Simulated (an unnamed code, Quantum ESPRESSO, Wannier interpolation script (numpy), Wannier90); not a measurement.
**free-standing square Cr monolayer, spacing 2.432 A: anisotropy of the anomalous Hall effect**

Aim: see how the Hall vector of free-standing square Cr monolayer, spacing 2.432 A follows the direction of the moments.

Program: the unnamed code. Level of theory: PBEsol, plane waves, spinors with spin–orbit coupling; Wannier interpolation. Results are calculated unless marked as measured.

## (1) Starting point

The cell holds 1 atom: 1 Cr. Cell: a = 2.432 Å, b = 2.432 Å, c = 14.000 Å, α = 90.0°, β = 90.0°, γ = 90.0°. model lattice. Vacuum lies along c.

 

## (2) Self-consistent run, the unnamed code

Anomalous and spin Hall currents need spin–orbit coupling here, so the states are spinors from the start. The run fixes the density and the energy scale for the windows of the Wannier step. With the coupling on, the direction of the moments lowers the symmetry and decides which components may be finite. A path through the zone is solved too, as a test for the model.

Starting order: parallel moments, majority spin along (0.00, 0.00, 1.00).

Contents of input.yaml:

```yaml
crystal:
  lattice:
    - [2.432, 0.0, 0.0]
    - [0.0, 2.432, 0.0]
    - [0.0, 0.0, 14.0]
  atoms:
    - { symbol: Cr, position: [0.0, 0.0, 0.5], spin: 2.5, spin_axis: [0.0, 0.0, 1.0] }
kpoints:
  mp_grid: { grid: [9, 9, 1] }
  band_path:
    path: [[0.0, 0.0, 0.0], [0.0, 0.5, 0.0], [0.5, 0.5, 0.0], [0.0, 0.0, 0.0]]
    npoints: 15
scf:
  occupations: { method: fermi_dirac, width: 0.05 }
  n_extra_bands: 14
  max_iter: 120
hamiltonian:
  xc: pbesol
  pseudopotentials: { kind: nc_fr }
magnetization:
  noncollinear: true
  spin_orbit: true
basis:
  ecutwfc: 1020.0
output:
  write_bands: true
  eigenvalues: true
checkpoint:
  write: ck
```

Started as:

```
$ dft run input.yaml --threads 2 --pin off --max-ram 6144MiB --backend cpu --events-out ev --progress --plain --runs-dir out
```

Numbers of over 12 decimals in the logs are rounded to 6 here.

Output:

```text
Warning: basis.ecutwfc = 1020 eV is below the records' recommended 1278.935154 eV, and the density's cutoff is lower with it unless basis.ecutrho_ratio is high enough to keep the records' density cutoff: compare with a run at a higher cutoff
scf.n_extra_bands = 14 over 14 filled bands (N_el = 14.0): the run solves 28 bands
Engine: dft, aarch64-unknown-linux-gnu
Pseudopotentials: kind: nc_fr
[...]
k-point 0: bands = [... 10 lower, -4.1596, -3.0773, -2.5016, -1.2310, -0.6705, -0.4321, -0.3919, -0.1507, ... 10 higher]
  k-point 1: bands = [... 10 lower, -3.9490, -2.9361, -2.2924, -1.7122, -0.4924, -0.3834, -0.3410, 0.1184, ... 10 higher]
  k-point 2: bands = [... 10 lower, -3.2825, -2.5259, -2.4603, -1.6926, -0.8723, -0.3121, -0.1882, 0.0111, ... 10 higher]
  k-point 14: bands = [... 10 lower, -2.5689, -2.4882, -1.0853, -0.7179, -0.6262, 1.1155, 1.8952, 3.0362, ... 10 higher]
[key lines of the parts left out:]
SCF converged after 15 iterations
Magnetization: |M| = 2.4268 μB,  M = (+0.0000, +0.0000, +2.4268) μB
Free energy (F): -2415.828577 eV
Fermi energy:    -0.998944 eV
```

The job ended after 42 s (2 threads of Arm Neoverse V2, shared host; peak memory 0.71 GiB; 83 s of CPU time).

Numbers from this step:

```
Fermi energy  : -0.9989 eV
magnetization : 2.427 μB
```

The run ends ferromagnetic, in the typed pattern.

The cutoff lies under the one recommended for these potentials, to save time; total energies need not be converged at it.

## (3) Wannier functions

Hall sums need up to millions of k-points, far too many to solve directly. Wannier functions carry the Hamiltonian from a coarse mesh to any point. States in the frozen window are kept exactly on the mesh, and the wide outer window gives the s and p orbitals states to project on.

Trial orbitals: Cr 4s, Cr 4p and Cr 3d (18 spinor functions). The windows are counted from the Fermi energy of the run before: outer to 38.0 eV above it, frozen to 3.0 eV.

input.yaml, the sections that differ from step 2:

```yaml
kpoints:
  mp_grid: { grid: [9, 9, 1] }
checkpoint:
  read: ck
  post_process_only: true
output:
  wannier:
    kmesh: [6, 6, 1]
    projections:
      - { species: Cr, l: s, shell: 4 }
      - { species: Cr, l: p, shell: 4 }
      - { species: Cr, l: d, shell: 3 }
    seedname: w
    disentanglement:
      window: [-6.51, 37.0]
      frozen_window: [-6.51, 2.0]
      conv_tol: 1.0e-07
      mix: 1.0
    minimise: true
    conv_tol: 1.0e-05
    max_iter: 1500
    write_tb: true
    ahc: { kmesh: [18, 18, 1], sigma_tolerance_s_per_cm: 10.0 }
# crystal, scf, hamiltonian, magnetization, basis: as in step 2
```

Output:

```text
[...]
Cr: the file doesn't list 4p, so it is added from the neutral free atom
[...]
Crystal: 1 atoms, lattice volume = 82.805 Å³
Basis set: ecut = 1020 eV, 6113 PW (Γ)
Bands: 28, of which v1, the nominal top of the filled ones, is band 14 counted from 1 (13 counted from 0)
Symmetry: 8 space group operations + 8 with time reversal
[...]
k-points: 15 of 81 (time reversal used)
[...]
WARN: <dir> 12 periodic images of 12 elements of H(R) lie 4.88e-4 to 1.95e-3 Å beyond their element's nearest image, near the 9.77e-4 Å window within which an element is shared among its images; whether they share it moves the interpolated H(k) by 5.1e-2 eV (Frobenius norm, root mean square over the Brillouin zone); at the model's own mesh points H(k) does not change
[key lines of the parts left out:]
Magnetization: |M| = 2.4268 μB,  M = (-0.0000, +0.0000, +2.4268) μB
Free energy (F): -2415.828577 eV
Fermi energy:    -0.998944 eV
```

It took 2.9 min on 2 threads; peak memory 1.2 GiB.

Numbers from this step:

| Property | Result |
| --- | --- |
| gauge-invariant spread | 15.43 Å² |
| total spread | 19.22 Å² |
| line searches of the spread | 59 |
| subspace iterations | 56 |
| mean miss of frozen states between mesh points | 0.01815 eV |

## (4) Interpolation on dense meshes

The Berry curvature peaks sharply where spin–orbit coupling splits states near the Fermi energy, so the sum is repeated on finer meshes, and a temperature smooths the occupation step.

A script picks the subspace from the projections, lowers the spread by a short descent, and takes spin and orbital operators from the orthonormalised projections. Pairs of states closer than 0.02 eV are damped in the spin and orbital sums (the key broadening serves the optics alone). Meshes are rounded to multiples of the Wannier mesh, and the results are averaged over the point group, which imposes its zeros and equalities. The tops of the windows are set anew from the energies on the Wannier mesh. The key l_leaves_out drops the listed p shells from the orbital operator. The cell holds 14.0 Å along the normal, vacuum included. Logs give S/cm of that cell; tables and results give the sheet's conductance, and components with a current or field along the normal have no meaning. The axis is that of the majority spin, which the programs print as a positive magnetization.

Contents of berry.in:

```
seed = w
model = projections
fermi_energy = -0.99894
temperature = 300
threads = 2
electrons = 6
moments = -0.000 0.000 1.955
meshes = 66 66 1  144 144 1  216 216 1
reduce_mesh = true
outer_window = -6.51 36.84
frozen_window = -6.51 2.00
subspace_iterations = 15
spread_steps = 150
start = atomic
l_leaves_out = 2  # p shells of the metals
broadening = 0.2
plane = -0.5 -0.5 -0.0  1 0 0  0 1 0
plane_points = 61
node_window = 0.2
node_mesh = 14
tight_binding_limit = true
bands_file = bands.tsv
path = 0 0 0  0 0.5 0  0.5 0.5 0  0 0 0
check_window = 1.5
```

Started as:

```
$ python berry.py berry.in
```

Output:

```text
Wannier interpolation of Berry-phase quantities

 bands 108, functions 18, k-points 36 (6 6 1), neighbours 6
 states in the outer window: 85 to 99; frozen: 9 to 13
 subspace: Omega_I = 15.1344 A^2 after 15 iterations; least singular value of the projections 3.44e-02; spread descent 41 steps; share on the trial orbitals 0.9403
 total spread 24.1003 A^2
   n      centre (A)                     spread (A^2)
   1    0.0000    0.0000    7.0004     1.8353
   2    0.0000    0.0000    7.0014     1.8818
   3    0.0000    0.0000    6.9995     2.6590
   4    0.0000    0.0000    6.9985     2.2781
   5    0.0000    0.0000    7.0000     2.1062
   6    0.0000    0.0000    7.0000     2.1710
[...]
sums are averaged over 16 operations of the point group (8 with time reversal)
 Fermi level of the model for 6 electrons at 300 K: -1.0445 eV (-46 meV from the typed one)

 bands on the path within 1.5 eV of the Fermi level: miss against the run's own, r.m.s. 24.8 meV, largest 203 meV (543 levels)
 model ready after 3 s

 anomalous Hall conductivity at the Fermi level (S/cm)
   mesh            T = 0: yz          zx          xy    |  T: yz          zx          xy       seconds   points summed
   66   66    1          0.0         0.0       -57.7  |         0.0         0.0       -56.4       1.2      4356
  144  144    1          0.0         0.0       -68.8  |         0.0         0.0       -58.1       0.9      3276
  216  216    1          0.0         0.0       -63.2  |         0.0         0.0       -58.6       1.8      6840
 mesh 66 66 1: spin Hall z:xy x:yz y:zx       8.8       0.6     -30.4; orbital     938.2    -217.8      46.4; Nernst   0.000   0.000   0.015
 mesh 144 144 1: spin Hall z:xy x:yz y:zx      10.0       0.6     -29.6; orbital     939.1    -217.9      47.3; Nernst   0.000   0.000   0.033
 mesh 216 216 1: spin Hall z:xy x:yz y:zx      10.3       0.6     -29.6; orbital     938.8    -218.0      47.2; Nernst   0.000   0.000   0.094
 without the off-diagonal position elements, mesh 144 144 1, at T:         0.0         0.0       -57.4
 largest part removed by the averaging on the shifted mesh 66 66 1 (noise of model and mesh): ahc 0, shc 0, ohc 1

 at the Fermi level, T = 300 K: states below 6.000, density of states 2.056 /eV a cell
 anomalous Nernst conductivity yz zx xy (A/(m K)):     0.000     0.000     0.094
 plasma energies xx yy zz (eV):    3.530    3.530    0.000
 spin moment of the model (muB):    0.000    0.000    2.409
 orbital moment about the atoms (muB):   0.0000   0.0000  -0.0078
 spin Hall conductivity ((hbar/e) S/cm); rows current, columns field
   x         0.0        0.0        0.0
             0.0        0.0        0.6
             0.0       29.6        0.0
   y         0.0        0.0       -0.6
             0.0        0.0        0.0
           -29.6        0.0        0.0
   z         0.0       10.3        0.0
           -10.3        0.0        0.0
             0.0        0.0        0.0
 orbital (atom-centred) Hall conductivity ((hbar/e) S/cm); rows current, columns field
   x         0.0        0.0        0.0
             0.0        0.0     -218.0
             0.0      -47.2        0.0
   y         0.0        0.0      218.0
             0.0        0.0        0.0
            47.2        0.0        0.0
   z         0.0      938.8        0.0
          -938.8        0.0        0.0
             0.0        0.0        0.0
[...]
curvature map on 61 x 61 points: largest |Omega| x y z (A^2)        0.0        0.0       20.3

 touching points of neighbouring bands within 0.2 eV: 12 found (0 s; the search isn't exhaustive)
    k (fractional)              lower band  E-EF (eV)  Chern number
  -0.2663   0.1465   0.0000        7       0.100 line or unresolved
   0.1465  -0.2663   0.0000        7       0.100 line or unresolved
   0.1568  -0.2845   0.0000        6       0.030 line or unresolved
  -0.2845   0.1568   0.0000        6       0.030 line or unresolved
  -0.4813  -0.2080   0.0000        6      -0.197 line or unresolved
  -0.2080  -0.4813   0.0000        6      -0.197 line or unresolved
  -0.1421  -0.2791   0.0000        6       0.032 line or unresolved
  -0.2791  -0.1421   0.0000        6       0.032 line or unresolved
   0.1612   0.2915   0.0000        6       0.006 line or unresolved
   0.2915   0.1612   0.0000        6       0.006 line or unresolved
   0.2890   0.0127   0.0000        6      -0.148 line or unresolved
   0.0127   0.2890   0.0000        6      -0.148 line or unresolved

 done after 9 s
```

Run time: 9 s. Hardware: 2 threads; peak memory 0.24 GiB.

Counting electrons on the dense mesh moves the Fermi energy by -46 meV from the typed one; the mesh and smearing of the self-consistent run and the miss of the model all enter. All sums of the script use the moved value.

The model follows the run's bands within 1.5 eV of the Fermi energy to 25 meV r.m.s. and 203 meV at worst, inside the 50 and 400 meV that were set as limits.

On the meshes from coarse to fine the Hall conductance at 300 K reads -0.204, -0.210 and -0.212 e²/h. The last step changes it by under 1 %, so at the Fermi energy the sum has settled for this model.

On the meshes from coarse to fine the spin Hall component z:xy at 300 K reads 0.032, 0.036 and 0.037 (hbar/e) e²/h. The value is small, and the last step changes it by about 0.001.

T = 300 K, mesh [216, 216, 1]. Table of anomalous Hall conductivity, xy by shift of the Fermi energy, zero at the neutral filling:

```tsv
shift of the Fermi energy (eV)	anomalous Hall conductivity, xy (e²/h)
-1.50	0.74
-1.40	0.346
-1.30	0.169
-1.20	0.113
-1.10	0.109
-1.00	0.262
-0.90	0.355
-0.80	0.685
-0.65	0.709
-0.55	0.59
-0.45	0.272
-0.35	-0.178
-0.25	-0.803
-0.15	-0.527
-0.05	-0.206
0.00	-0.212
0.05	-0.246
0.15	-1.36
0.25	-0.592
0.35	-0.603
0.45	-0.281
0.55	-0.281
0.65	-0.542
0.80	0.136
0.90	-0.037
1.00	-0.106
1.10	-0.087
1.20	-0.071
1.30	-0.061
1.40	-0.03
1.50	0.074
```

T = 300 K, mesh [216, 216, 1]. Spin Hall conductivity, z:xy against shift of the Fermi energy, zero at the neutral filling:

```tsv
shift of the Fermi energy (eV)	spin Hall conductivity, z:xy ((hbar/e) e²/h)
-1.50	-0.378
-1.40	-0.18
-1.30	-0.096
-1.20	-0.071
-1.10	-0.07
-1.00	-0.119
-0.90	-0.164
-0.80	-0.268
-0.65	-0.265
-0.55	-0.194
-0.45	-0.164
-0.35	-0.143
-0.25	-0.4
-0.15	-0.285
-0.05	-0.052
0.00	0.037
0.05	0.192
0.15	0.63
0.25	0.154
0.35	-0.105
0.45	-0.02
0.55	0.09
0.65	0.386
0.80	0.143
0.90	0.063
1.00	0.034
1.10	0.019
1.20	0.003
1.30	0.014
1.40	0.028
1.50	0.071
```

## (5) The state with spin–orbit coupling, the unnamed code

The moments are set along another axis, and the chain is run anew.

Starting order: parallel moments, majority spin along (1.00, 0.00, 0.00).

input.yaml, the sections that differ from step 3:

```yaml
crystal:
  lattice:
    - [2.432, 0.0, 0.0]
    - [0.0, 2.432, 0.0]
    - [0.0, 0.0, 14.0]
  atoms:
    - { symbol: Cr, position: [0.0, 0.0, 0.5], spin: 2.5, spin_axis: [1.0, 0.0, 0.0] }
kpoints:
  mp_grid: { grid: [9, 9, 1] }
  band_path:
    path: [[0.0, 0.0, 0.0], [0.0, 0.5, 0.0], [0.5, 0.5, 0.0], [0.0, 0.0, 0.0]]
    npoints: 15
output:
  write_bands: true
  eigenvalues: true
checkpoint:
  write: ck
# scf, hamiltonian, magnetization, basis: as in step 3
```

Started as:

```
$ dft run input.yaml --threads 2 --pin off --max-ram 6144MiB --backend cpu --events-out ev --progress --plain --runs-dir out
```

Output:

```text
[...]
Crystal: 1 atoms, lattice volume = 82.805 Å³
Basis set: ecut = 1020 eV, 6113 PW (Γ)
Bands: 28, of which v1, the nominal top of the filled ones, is band 14 counted from 1 (13 counted from 0)
Symmetry: 4 space group operations + 4 with time reversal
[...]
k-points: 25 of 81
Projection manifold: j_resolved (fully-relativistic pseudo-atomic orbitals)
[...]
k-point 0: bands = [... 10 lower, -4.1597, -3.0776, -2.5004, -1.2313, -0.6689, -0.4134, -0.4133, -0.1502, ... 10 higher]
  k-point 1: bands = [... 10 lower, -3.9491, -2.9365, -2.2911, -1.7125, -0.4920, -0.3860, -0.3379, 0.1171, ... 10 higher]
  k-point 2: bands = [... 10 lower, -3.2825, -2.5329, -2.4534, -1.6919, -0.8723, -0.3159, -0.1848, 0.0132, ... 10 higher]
  k-point 24: bands = [... 10 lower, -2.5670, -2.4927, -1.0790, -0.7186, -0.6280, 1.1154, 1.8976, 3.0377, ... 10 higher]
[key lines of the parts left out:]
SCF converged after 15 iterations
Magnetization: |M| = 2.4295 μB,  M = (+2.4295, +0.0000, -0.0000) μB
Free energy (F): -2415.828102 eV
Fermi energy:    -0.998843 eV
```

It took 54 s on 2 threads; peak memory 0.78 GiB.

This step gave:

```
Fermi energy  : -0.9988 eV
magnetization : 2.430 μB
```

The run ends ferromagnetic, in the typed pattern.

## (6) Overlaps and projections

The Wannier step is made anew for this run.

Trial orbitals: Cr 4s, Cr 4p and Cr 3d (18 spinor functions). The windows are counted from the Fermi energy of the run before: outer to 38.0 eV above it, frozen to 3.0 eV.

input.yaml, the sections that differ from step 5:

```yaml
kpoints:
  mp_grid: { grid: [9, 9, 1] }
checkpoint:
  read: ck
  post_process_only: true
output:
  wannier:
    kmesh: [6, 6, 1]
    projections:
      - { species: Cr, l: s, shell: 4 }
      - { species: Cr, l: p, shell: 4 }
      - { species: Cr, l: d, shell: 3 }
    seedname: w
    disentanglement:
      window: [-6.51, 37.0]
      frozen_window: [-6.51, 2.0]
      conv_tol: 1.0e-07
      mix: 0.5
    minimise: true
    conv_tol: 1.0e-05
    max_iter: 1500
    write_tb: true
    ahc: { kmesh: [18, 18, 1], sigma_tolerance_s_per_cm: 50.0 }
# crystal, scf, hamiltonian, magnetization, basis: as in step 5
```

Output:

```text
[...]
Cr: the file doesn't list 4p, so it is added from the neutral free atom
[...]
Crystal: 1 atoms, lattice volume = 82.805 Å³
Basis set: ecut = 1020 eV, 6113 PW (Γ)
Bands: 28, of which v1, the nominal top of the filled ones, is band 14 counted from 1 (13 counted from 0)
Symmetry: 4 space group operations + 4 with time reversal
[...]
k-points: 25 of 81
[...]
k-point 0: bands = [... 10 lower, -4.1597, -3.0776, -2.5004, -1.2313, -0.6689, -0.4134, -0.4133, -0.1502, ... 10 higher]
  k-point 1: bands = [... 10 lower, -3.9491, -2.9365, -2.2911, -1.7125, -0.4920, -0.3860, -0.3379, 0.1171, ... 10 higher]
  k-point 2: bands = [... 10 lower, -3.2825, -2.5329, -2.4534, -1.6919, -0.8723, -0.3159, -0.1848, 0.0132, ... 10 higher]
  k-point 24: bands = [... 10 lower, -2.5670, -2.4927, -1.0790, -0.7186, -0.6280, 1.1154, 1.8976, 3.0377, ... 10 higher]
[...]
[key lines of the parts left out:]
Magnetization: |M| = 2.4295 μB,  M = (+2.4295, +0.0000, +0.0000) μB
Free energy (F): -2415.828102 eV
Fermi energy:    -0.998843 eV
```

Wall time 4.1 min (2 threads); peak memory 1.3 GiB; 8.1 min of CPU time.

Read from the output:

| Quantity | Value |
| --- | --- |
| gauge-invariant spread | 15.42 Å² |
| total spread | 19.21 Å² |
| line searches of the spread | 52 |
| subspace iterations | 90 |
| mean miss of frozen states between mesh points | 0.01813 eV |

The run warns that some states missed the solver's threshold; the test on the path below shows whether that reached the model.

(Continued in part 2 of 2.)

[Logs and program files are shortened in this print: banners, set-up blocks, solver, clock and traceback lines can be left out without a mark of their own.]

[Logs are printed without paths, hosts, clocks, repeated set-up lines and the standing remarks that a program may print on its own settings, such as how far it seeks lower states.]

[Hosts, paths, dates, database ids (printed as entryN), source tags and the programs' standing remarks are cut or masked in the printed files.]

[Where a cell is said to come from a database of computed structures, the database is the Materials Project.]

[Lattice constants of own cells that a recipe calls measured were typed without a cited source.]

[This study's Quantum ESPRESSO runs used version 7.5.]
